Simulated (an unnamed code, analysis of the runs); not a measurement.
# From contact to tunnelling in a linear K chain, part 2 of 2

Aim: how does the conductance of a linear K chain fall as one bond is opened?

unnamed code; DFT PBE, plane waves, PAW; relaxation of a chain's period (the session's first sound run).

So far, conductance of the junction (G₀): step 4 (transmission, stretch of the bond -0.2 Å) 0.998; step 5 (stretch of the bond 0.3 Å) 0.994; step 7 (stretch of the bond 0.7 Å) 0.961; step 8 (stretch of the bond 1.2 Å) 0.875.

## (9) Transmission, stretch of the bond 1.8 Å

The bond is now opened by 1.8 Å, the other bonds kept.

The cell differs from the one that the last finished run ended in (c 52.583 → 53.183 Å).

Input file input.yaml:

```yaml
crystal:
  lattice:
    - [7.5, 0.0, 0.0]
    - [0.0, 7.5, 0.0]
    - [0.0, 0.0, 53.1831930003]
  atoms:
    - { symbol: K, position: [0.5, 0.5, 0.0] }
    - { symbol: K, position: [0.5, 0.5, 0.080512893] }
    - { symbol: K, position: [0.5, 0.5, 0.161025787] }
    - { symbol: K, position: [0.5, 0.5, 0.24153868] }
    - { symbol: K, position: [0.5, 0.5, 0.322051574] }
    - { symbol: K, position: [0.5, 0.5, 0.402564467] }
    - { symbol: K, position: [0.5, 0.5, 0.516922639] }
    - { symbol: K, position: [0.5, 0.5, 0.597435533] }
    - { symbol: K, position: [0.5, 0.5, 0.677948426] }
    - { symbol: K, position: [0.5, 0.5, 0.75846132] }
    - { symbol: K, position: [0.5, 0.5, 0.838974213] }
    - { symbol: K, position: [0.5, 0.5, 0.919487107] }
kpoints:
  mp_grid: { grid: [1, 1, 3] }
scf:
  occupations: { method: fermi_dirac, width: 0.05 }
hamiltonian:
  xc: pbe
output:
  transmission:
    e_range: [-2, 2]
    de: 0.035
    kmesh: [1, 1]
    reduced_basis: true
    leads: [[11, 0]]
  dos: { projected: true, e_range: [-4, 3] }
  write_potential: true
  write_density: true
  volumetric_format: npy
  elf: true
```

Started as:

```sh
dft run input.yaml --threads 4 --pin off --max-ram 8192MiB --backend cpu --events-out ev --progress --plain --runs-dir out
```

Wall time 65 s (4 threads of AMD EPYC 7R43, shared host); peak memory 2.6 GiB; 3.9 min of CPU time.

The conductance is 0.708 G₀, with 1 channel a spin open in the lead. The conductance is 0.81 times that of the last run that gave one. The lead's Hamiltonian steps by 2.2 meV, which the program lets pass, though it counts in the error estimate.

## (10) Conductance and thermopower from T(E), box 7.5 × 7.5 × 53.2 Å

This step: Landauer integrals over the computed T(E), interpolated linearly between its energies (analysis of the runs above).

This step gave:

```
conductance at 300 K, interpolated from T(E) : 0.7079 G₀
thermopower at 300 K                         : -0.8390 μV/K
Lorenz number over L0                        : 0.9731
```

T(E) held rigid; rough near sharp steps of T(E). The conductance at 300 K by shift of the leads' level:

| shift of the leads' level (eV) | conductance at 300 K (G₀) |
| --- | --- |
| -0.650 | 0.00457 |
| -0.600 | 0.0242 |
| -0.550 | 0.0776 |
| -0.450 | 0.240 |
| -0.400 | 0.321 |
| -0.350 | 0.394 |
| -0.300 | 0.458 |
| -0.200 | 0.572 |
| -0.150 | 0.624 |
| -0.100 | 0.668 |
| -0.050 | 0.697 |
| 0.050 | 0.705 |
| 0.100 | 0.694 |
| 0.150 | 0.683 |
| 0.200 | 0.678 |
| 0.300 | 0.691 |
| 0.350 | 0.708 |
| 0.400 | 0.728 |
| 0.450 | 0.750 |
| 0.550 | 0.790 |
| 0.600 | 0.808 |
| 0.650 | 0.826 |
| 0.700 | 0.843 |
| 0.800 | 0.877 |
| 0.850 | 0.894 |
| 0.900 | 0.911 |
| 0.950 | 0.926 |
| 1.050 | 0.953 |
| 1.100 | 0.965 |
| 1.150 | 0.976 |
| 1.200 | 0.986 |
| 1.300 | 0.993 |
| 1.350 | 0.973 |
| 1.400 | 0.890 |
| 1.450 | 0.645 |
| 1.550 | 0.0568 |
| 1.600 | 0.0256 |
| 1.650 | 0.0964 |

T(E) held rigid; rough near sharp steps of T(E). The thermopower at 300 K by shift of the leads' level:

| shift of the leads' level (eV) | thermopower at 300 K (μV/K) |
| --- | --- |
| -0.650 | -359 |
| -0.550 | -126 |
| -0.500 | -76.2 |
| -0.400 | -35.2 |
| -0.350 | -25.5 |
| -0.250 | -16.1 |
| -0.150 | -11.3 |
| -0.100 | -7.93 |
| 0.000 | -0.839 |
| 0.050 | 1.42 |
| 0.150 | 1.75 |
| 0.200 | 0.328 |
| 0.300 | -2.90 |
| 0.400 | -4.22 |
| 0.450 | -4.15 |
| 0.550 | -3.51 |
| 0.600 | -3.23 |
| 0.700 | -2.98 |
| 0.800 | -2.85 |
| 0.850 | -2.73 |
| 0.950 | -2.35 |
| 1.000 | -2.13 |
| 1.100 | -1.73 |
| 1.150 | -1.53 |
| 1.250 | -0.471 |
| 1.350 | 7.64 |
| 1.400 | 25.7 |
| 1.500 | 169 |
| 1.550 | 275 |
| 1.650 | -215 |

The two levels move by half the bias each and T(E) is held rigid. The current from the zero-bias T(E) by bias:

| bias (V) | current from the zero-bias T(E) (μA) |
| --- | --- |
| 0.000 | 0 |
| 0.100 | 5.47 |
| 0.200 | 10.8 |
| 0.300 | 16.0 |
| 0.400 | 21.0 |
| 0.500 | 25.7 |
| 0.600 | 30.2 |
| 0.700 | 34.6 |
| 0.800 | 38.8 |
| 0.900 | 42.7 |
| 1.000 | 46.4 |
| 1.100 | 49.9 |
| 1.200 | 53.2 |
| 1.300 | 56.4 |
| 1.400 | 59.6 |
| 1.500 | 62.9 |
| 1.600 | 66.3 |
| 1.700 | 69.7 |
| 1.800 | 73.2 |
| 1.900 | 76.8 |
| 2.000 | 80.4 |

The thermopower is -0.839 μV/K. The Lorenz ratio is 0.97, where the Wiedemann-Franz law gives 1. Moving the level by up to 0.1 eV either way gives -7.9 to 2.3 μV/K.

## (11) The open system, stretch of the bond 2.5 Å

This step: DFT PBE, plane waves, PAW; transmission of a junction in a chain (unnamed code).

The bond is now opened by 2.5 Å, the other bonds kept.

The cell differs from the one that the last finished run ended in (c 53.183 → 53.883 Å).

Input file input.yaml:

```yaml
crystal:
  lattice:
    - [7.5, 0.0, 0.0]
    - [0.0, 7.5, 0.0]
    - [0.0, 0.0, 53.8831930003]
  atoms:
    - { symbol: K, position: [0.5, 0.5, 0.0] }
    - { symbol: K, position: [0.5, 0.5, 0.079466945] }
    - { symbol: K, position: [0.5, 0.5, 0.158933891] }
    - { symbol: K, position: [0.5, 0.5, 0.238400836] }
    - { symbol: K, position: [0.5, 0.5, 0.317867781] }
    - { symbol: K, position: [0.5, 0.5, 0.397334726] }
    - { symbol: K, position: [0.5, 0.5, 0.523198328] }
    - { symbol: K, position: [0.5, 0.5, 0.602665274] }
    - { symbol: K, position: [0.5, 0.5, 0.682132219] }
    - { symbol: K, position: [0.5, 0.5, 0.761599164] }
    - { symbol: K, position: [0.5, 0.5, 0.841066109] }
    - { symbol: K, position: [0.5, 0.5, 0.920533055] }
kpoints:
  mp_grid: { grid: [1, 1, 3] }
scf:
  occupations: { method: fermi_dirac, width: 0.05 }
hamiltonian:
  xc: pbe
output:
  transmission:
    e_range: [-2, 2]
    de: 0.035
    kmesh: [1, 1]
    reduced_basis: true
    leads: [[11, 0]]
  dos: { projected: true, e_range: [-4, 3] }
  write_potential: true
  write_density: true
  volumetric_format: npy
```

Wall time 81 s (4 threads); peak memory 2.6 GiB; 4.7 min of CPU time.

The conductance is 0.468 G₀, with 1 channel a spin open in the lead. The conductance is 0.66 times that of the last run that gave one. The lead's Hamiltonian steps by 2.7 meV, which the program lets pass, though it counts in the error estimate.

## (12) Transmission, stretch of the bond 3.3 Å

The bond is now opened by 3.3 Å, the other bonds kept.

The cell differs from the one that the last finished run ended in (c 53.883 → 54.683 Å).

input.yaml, the sections that differ from step 11:

```yaml
crystal:
  lattice:
    - [7.5, 0.0, 0.0]
    - [0.0, 7.5, 0.0]
    - [0.0, 0.0, 54.6831930003]
  atoms:
    - { symbol: K, position: [0.5, 0.5, 0.0] }
    - { symbol: K, position: [0.5, 0.5, 0.078304366] }
    - { symbol: K, position: [0.5, 0.5, 0.156608732] }
    - { symbol: K, position: [0.5, 0.5, 0.234913098] }
    - { symbol: K, position: [0.5, 0.5, 0.313217463] }
    - { symbol: K, position: [0.5, 0.5, 0.391521829] }
    - { symbol: K, position: [0.5, 0.5, 0.530173805] }
    - { symbol: K, position: [0.5, 0.5, 0.608478171] }
    - { symbol: K, position: [0.5, 0.5, 0.686782537] }
    - { symbol: K, position: [0.5, 0.5, 0.765086902] }
    - { symbol: K, position: [0.5, 0.5, 0.843391268] }
    - { symbol: K, position: [0.5, 0.5, 0.921695634] }
# kpoints, scf, hamiltonian, output: as in step 11
```

The job ended after 87 s (4 threads; peak memory 2.6 GiB; 5 min of CPU time).

Table of transmission, one spin by energy, zero at the Fermi level:

| energy (eV) | transmission, one spin |
| --- | --- |
| -2.000 | 0 |
| -1.790 | 0 |
| -1.615 | 0 |
| -1.405 | 0 |
| -1.195 | 0 |
| -0.985 | 0 |
| -0.810 | 0 |
| -0.600 | 0 |
| -0.390 | 0.0536 |
| -0.215 | 0.125 |
| -0.005 | 0.226 |
| 0.205 | 0.196 |
| 0.415 | 0.250 |
| 0.590 | 0.332 |
| 0.800 | 0.458 |
| 1.010 | 0.628 |
| 1.185 | 0.784 |
| 1.395 | 0.997 |
| 1.605 | 0 |
| 1.815 | 0.598 |

The conductance is 0.221 G₀, with 1 channel a spin open in the lead. The conductance is 0.47 times that of the last run that gave one. The lead's Hamiltonian steps by 3.0 meV, which the program lets pass, though it counts in the error estimate.

## (13) The open system, stretch of the bond 4.2 Å

The bond is now opened by 4.2 Å, the other bonds kept.

The cell differs from the one that the last finished run ended in (c 54.683 → 55.583 Å).

input.yaml, the sections that differ from step 12:

```yaml
crystal:
  lattice:
    - [7.5, 0.0, 0.0]
    - [0.0, 7.5, 0.0]
    - [0.0, 0.0, 55.5831930003]
  atoms:
    - { symbol: K, position: [0.5, 0.5, 0.0] }
    - { symbol: K, position: [0.5, 0.5, 0.077036466] }
    - { symbol: K, position: [0.5, 0.5, 0.154072932] }
    - { symbol: K, position: [0.5, 0.5, 0.231109398] }
    - { symbol: K, position: [0.5, 0.5, 0.308145863] }
    - { symbol: K, position: [0.5, 0.5, 0.385182329] }
    - { symbol: K, position: [0.5, 0.5, 0.537781205] }
    - { symbol: K, position: [0.5, 0.5, 0.614817671] }
    - { symbol: K, position: [0.5, 0.5, 0.691854137] }
    - { symbol: K, position: [0.5, 0.5, 0.768890602] }
    - { symbol: K, position: [0.5, 0.5, 0.845927068] }
    - { symbol: K, position: [0.5, 0.5, 0.922963534] }
# kpoints, scf, hamiltonian, output: as in step 12
```

It took 98 s on 4 threads; peak memory 2.7 GiB.

Transmission, one spin against energy, zero at the Fermi level:

energy (eV), transmission, one spin and a bar:
```
   -2.000      0.000 
   -1.790      0.000 
   -1.615      0.000 
   -1.405      0.000 
   -1.195      0.000 
   -0.985      0.000 
   -0.810      0.000 
   -0.600      0.000 
   -0.390      0.014 
   -0.215      0.036 #
   -0.005      0.073 ##
    0.205      0.064 ##
    0.415      0.089 ###
    0.590      0.130 ####
    0.800      0.206 ######
    1.010      0.338 ##########
    1.185      0.502 ###############
    1.395      0.883 ###########################
    1.430      0.976 ##############################
    1.605      0.000 
    1.815      0.467 ##############
```

The conductance is 0.0715 G₀, with 1 channel a spin open in the lead. The conductance is 0.32 times that of the last run that gave one. The lead's Hamiltonian steps by 3.1 meV, which the program lets pass, though it counts in the error estimate.

## (14) The series together

Times are for 4 threads of AMD EPYC 7R43, shared host. Results by setting:

| no. | stretch of the bond (Å) | conductance at 300 K (G₀) | time | memory (GiB) |
| --- | --- | --- | --- | --- |
| 1 | -0.2 | 0.9979 | 59 s | 2.5 |
| 2 | 0.3 | 0.9937 | 59 s | 2.5 |
| 3 | 0.7 | 0.9612 | 57 s | 2.5 |
| 4 | 1.2 | 0.8747 | 65 s | 2.6 |
| 5 | 1.8 | 0.7085 | 65 s | 2.6 |
| 6 | 2.5 | 0.4679 | 81 s | 2.6 |
| 7 | 3.3 | 0.2210 | 87 s | 2.6 |
| 8 | 4.2 | 0.07146 | 98 s | 2.7 |

The runs together. Table of transmission by energy, zero at the Fermi level:

| energy (eV) | -0.2 | 0.3 | 1.2 | 1.8 | 3.3 | 4.2 |
| --- | --- | --- | --- | --- | --- | --- |
| -2.000 | 0 | 0 | 0 | 0 | 0 | 0 |
| -1.790 | 0 | 0 | 0 | 0 | 0 | 0 |
| -1.615 | 0 | 0 | 0 | 0 | 0 | 0 |
| -1.405 | 0 | 0 | 0 | 0 | 0 | 0 |
| -1.195 | 0 | 0 | 0 | 0 | 0 | 0 |
| -0.985 | 0 | 0 | 0 | 0 | 0 | 0 |
| -0.810 | 0 | 0 | 0 | 0 | 0 | 0 |
| -0.600 | 0 | 0 | 0 | 0 | 0 | 0 |
| -0.390 | 0.988 | 0.969 | 0.597 | 0.340 | 0.0536 | 0.0140 |
| -0.215 | 0.995 | 0.987 | 0.782 | 0.556 | 0.125 | 0.0358 |
| -0.005 | 0.998 | 0.994 | 0.878 | 0.715 | 0.226 | 0.0735 |
| 0.205 | 0.998 | 0.993 | 0.857 | 0.674 | 0.196 | 0.0642 |
| 0.415 | 0.998 | 0.995 | 0.889 | 0.734 | 0.250 | 0.0885 |
| 0.590 | 0.999 | 0.997 | 0.924 | 0.805 | 0.332 | 0.130 |
| 0.800 | 1.000 | 0.998 | 0.956 | 0.877 | 0.458 | 0.206 |
| 1.010 | 1.000 | 1.000 | 0.983 | 0.944 | 0.628 | 0.338 |
| 1.115 | 1.000 | 1.000 | 0.992 | 0.969 | 0.719 | 0.428 |
| 1.185 | 1.000 | 1.000 | 0.997 | 0.984 | 0.784 | 0.502 |
| 1.255 | 1.000 | 1.000 | 1.000 | 0.996 | 0.855 | 0.594 |
| 1.325 | 0.999 | 0.999 | 0.997 | 0.999 | 0.933 | 0.715 |
| 1.395 | 0.998 | 0.997 | 0.973 | 0.969 | 0.997 | 0.883 |
| 1.605 | 0 | 0 | 0 | 0 | 0 | 0 |
| 1.815 | 0.996 | 0.991 | 0.871 | 0.779 | 0.598 | 0.467 |

## (15) The trend

This step: exponential fit of the tunnelling conductance (analysis of the runs above).

A straight line through the logarithm tests for exponential decay.

Conductance of the junction against stretch of one bond:

| stretch of one bond (Å) | conductance of the junction (G₀) |
| --- | --- |
| 1.800 | 0.708 |
| 2.500 | 0.468 |
| 3.300 | 0.221 |
| 4.200 | 0.0715 |

Least-squares line through the logarithm of the conductance of the junction (ln values against stretch of one bond). The fit:

| slope | intercept | r.m.s. residual | points |
| --- | --- | --- | --- |
| -0.9622 | 1.525 | 0.1307 | 4 |

By hand, from the two widest gaps: β = ln(0.221 / 0.0715) / 0.9 Å = 1.25 per Å. With G ∝ exp(−2κd), κ = 0.627 Å⁻¹, and a flat barrier of ħ²κ²/2m = 3.81 eV·Å² × κ² = 1.50 eV would give it.

## (16) A varied input: output.transmission.reduced_basis = false

This step: DFT PBE, plane waves, PAW; transmission of a junction in a chain; changed: output.transmission.reduced_basis = false (unnamed code).

The atoms of the transmission run (1.2 Å) are kept and the input is varied, to see whether the result depends on it.

Input file input.yaml:

```yaml
crystal:
  lattice:
    - [7.5, 0.0, 0.0]
    - [0.0, 7.5, 0.0]
    - [0.0, 0.0, 52.5831930003]
  atoms:
    - { symbol: K, position: [0.5, 0.5, 0.0] }
    - { symbol: K, position: [0.5, 0.5, 0.081431585] }
    - { symbol: K, position: [0.5, 0.5, 0.16286317] }
    - { symbol: K, position: [0.5, 0.5, 0.244294755] }
    - { symbol: K, position: [0.5, 0.5, 0.32572634] }
    - { symbol: K, position: [0.5, 0.5, 0.407157925] }
    - { symbol: K, position: [0.5, 0.5, 0.51141049] }
    - { symbol: K, position: [0.5, 0.5, 0.592842075] }
    - { symbol: K, position: [0.5, 0.5, 0.67427366] }
    - { symbol: K, position: [0.5, 0.5, 0.755705245] }
    - { symbol: K, position: [0.5, 0.5, 0.83713683] }
    - { symbol: K, position: [0.5, 0.5, 0.918568415] }
kpoints:
  mp_grid: { grid: [1, 1, 3] }
scf:
  occupations: { method: fermi_dirac, width: 0.05 }
hamiltonian:
  xc: pbe
output:
  transmission:
    e_range: [-2, 2]
    de: 0.035
    kmesh: [1, 1]
    reduced_basis: false
    leads: [[11, 0]]
  dos: { projected: true, e_range: [-4, 3] }
  write_potential: true
  write_density: true
  volumetric_format: npy
```

It took 8.5 min on 4 threads; peak memory 3.5 GiB.

This step gave:

| Quantity | Value |
| --- | --- |
| energy at zero smearing | -18450.7270 eV |
| transmission at the energy nearest the Fermi level, one spin | 0.8782 |
| step of the lead's Hamiltonian | 1.6 meV |
| conductance of the junction | 0.8747 G₀ |

Transmission, one spin against energy, zero at the Fermi level:

energy (eV), transmission, one spin and a bar:
```
   -2.000      0.000 
   -1.895      0.000 
   -1.790      0.000 
   -1.685      0.000 
   -1.615      0.000 
   -1.510      0.000 
   -1.405      0.000 
   -1.300      0.000 
   -1.195      0.000 
   -1.090      0.000 
   -0.985      0.000 
   -0.915      0.000 
   -0.810      0.000 
   -0.705      0.000 
   -0.600      0.000 
   -0.495      0.366 ###########
   -0.390      0.597 ##################
   -0.285      0.723 ######################
   -0.215      0.782 #######################
   -0.110      0.852 ##########################
   -0.005      0.878 ##########################
    0.100      0.868 ##########################
    0.205      0.857 ##########################
    0.310      0.866 ##########################
    0.415      0.889 ###########################
    0.485      0.905 ###########################
    0.590      0.924 ############################
    0.695      0.940 ############################
    0.800      0.956 #############################
    0.905      0.970 #############################
    1.010      0.983 #############################
    1.115      0.992 ##############################
    1.185      0.997 ##############################
    1.255      1.000 ##############################
    1.290      1.000 ##############################
    1.395      0.973 #############################
    1.500      0.000 
    1.605      0.000 
    1.710      0.603 ##################
    1.815      0.871 ##########################
    1.885      0.916 ###########################
```

It took 8.5 min against 65 s for the run it varies, and the conductance is 0.875 G₀ against 0.875 G₀.

The transmission at the energy nearest the Fermi level, one spin, channels at the energy nearest the Fermi level, one spin, step of the lead's Hamiltonian and conductance of the lead as this run defines it stay within 0.2 % plus 0.001 of the run it varies.

## (17) The same system on other settings

This step: DFT PBE, plane waves, PAW; transmission of a junction in a chain; changed: kpoints.mp_grid.shift = [0.0, 0.0, 0.5], basis.ecutwfc = "36.7 Ry" (unnamed code).

Changes to input.yaml since step 16:

```diff
@@ -19,3 +19,3 @@
 kpoints:
-  mp_grid: { grid: [1, 1, 3] }
+  mp_grid: { grid: [1, 1, 3], shift: [0.0, 0.0, 0.5] }
 scf:
@@ -29,3 +29,3 @@
     kmesh: [1, 1]
-    reduced_basis: false
+    reduced_basis: true
     leads: [[11, 0]]
@@ -35 +35,3 @@
   volumetric_format: npy
+basis:
+  ecutwfc: "36.7 Ry"
```

Wall time 82 s (4 threads); peak memory 3.2 GiB; 4.7 min of CPU time.

Numbers from this step:

```yaml
energy_at_zero_smearing: -18450.7279 eV
transmission_at_the_energy_nearest_the_fermi_level_one_spin: 0.8781
```

Transmission, one spin against energy, zero at the Fermi level:

energy (eV), transmission, one spin and a bar:
```
   -2.000      0.000 
   -1.895      0.000 
   -1.790      0.000 
   -1.685      0.000 
   -1.615      0.000 
   -1.510      0.000 
   -1.405      0.000 
   -1.300      0.000 
   -1.195      0.000 
   -1.090      0.000 
   -0.985      0.000 
   -0.915      0.000 
   -0.810      0.000 
   -0.705      0.000 
   -0.600      0.000 
   -0.495      0.367 ###########
   -0.390      0.597 ##################
   -0.285      0.723 ######################
   -0.215      0.782 #######################
   -0.110      0.852 ##########################
   -0.005      0.878 ##########################
    0.100      0.868 ##########################
    0.205      0.856 ##########################
    0.310      0.866 ##########################
    0.415      0.889 ###########################
    0.485      0.905 ###########################
    0.590      0.924 ############################
    0.695      0.940 ############################
    0.800      0.956 #############################
    0.905      0.970 #############################
    1.010      0.983 #############################
    1.115      0.992 ##############################
    1.185      0.997 ##############################
    1.255      1.000 ##############################
    1.290      1.000 ##############################
    1.395      0.972 #############################
    1.500      0.000 
    1.605      0.000 
    1.710      0.604 ##################
    1.815      0.872 ##########################
    1.885      0.916 ###########################
```

It took 82 s against 65 s for the run it varies, and the conductance is 0.875 G₀ against 0.875 G₀.

The transmission at the energy nearest the Fermi level, one spin, channels at the energy nearest the Fermi level, one spin, step of the lead's Hamiltonian and conductance of the lead as this run defines it stay within 0.2 % plus 0.001 of the run it varies.

## (18) What came out

- conductance, bond stretched by -0.2 Å: 0.998 G₀
- conductance, bond stretched by 0.3 Å: 0.994 G₀
- conductance, bond stretched by 0.7 Å: 0.961 G₀
- conductance, bond stretched by 1.2 Å: 0.875 G₀
- conductance, bond stretched by 1.8 Å: 0.708 G₀
- conductance, bond stretched by 2.5 Å: 0.468 G₀
- conductance, bond stretched by 3.3 Å: 0.221 G₀
- conductance, bond stretched by 4.2 Å: 0.0715 G₀
- mean slope of −ln G over the 4 widest gaps: 0.96 per Å, one decade in 2.39 Å

The conductance falls from 0.998 G₀ to 0.0715 G₀ as the bond goes from -0.2 to 4.2 Å of stretch. The fit over the 4 widest gaps begins near contact or bends, so its slope of 0.96 per Å is a mean and no vacuum decay constant. The other bonds were kept at the relaxed length, so the jump to contact of a real chain is absent. Transport is coherent and elastic here: the atoms are frozen, so scattering by vibrations plays no part. The box is narrow for bonds this long, so the chain feels its sideways images. The lead's cell of one atom keeps the chain straight and evenly spaced; a zigzag or dimerised form may lie lower.

[Logs are printed without paths, hosts, clocks, repeated set-up lines and the standing remarks that a program may print on its own settings, such as how far it seeks lower states.]

[Hosts, paths, dates, database ids (printed as entryN), source tags and the programs' standing remarks are cut or masked in the printed files.]
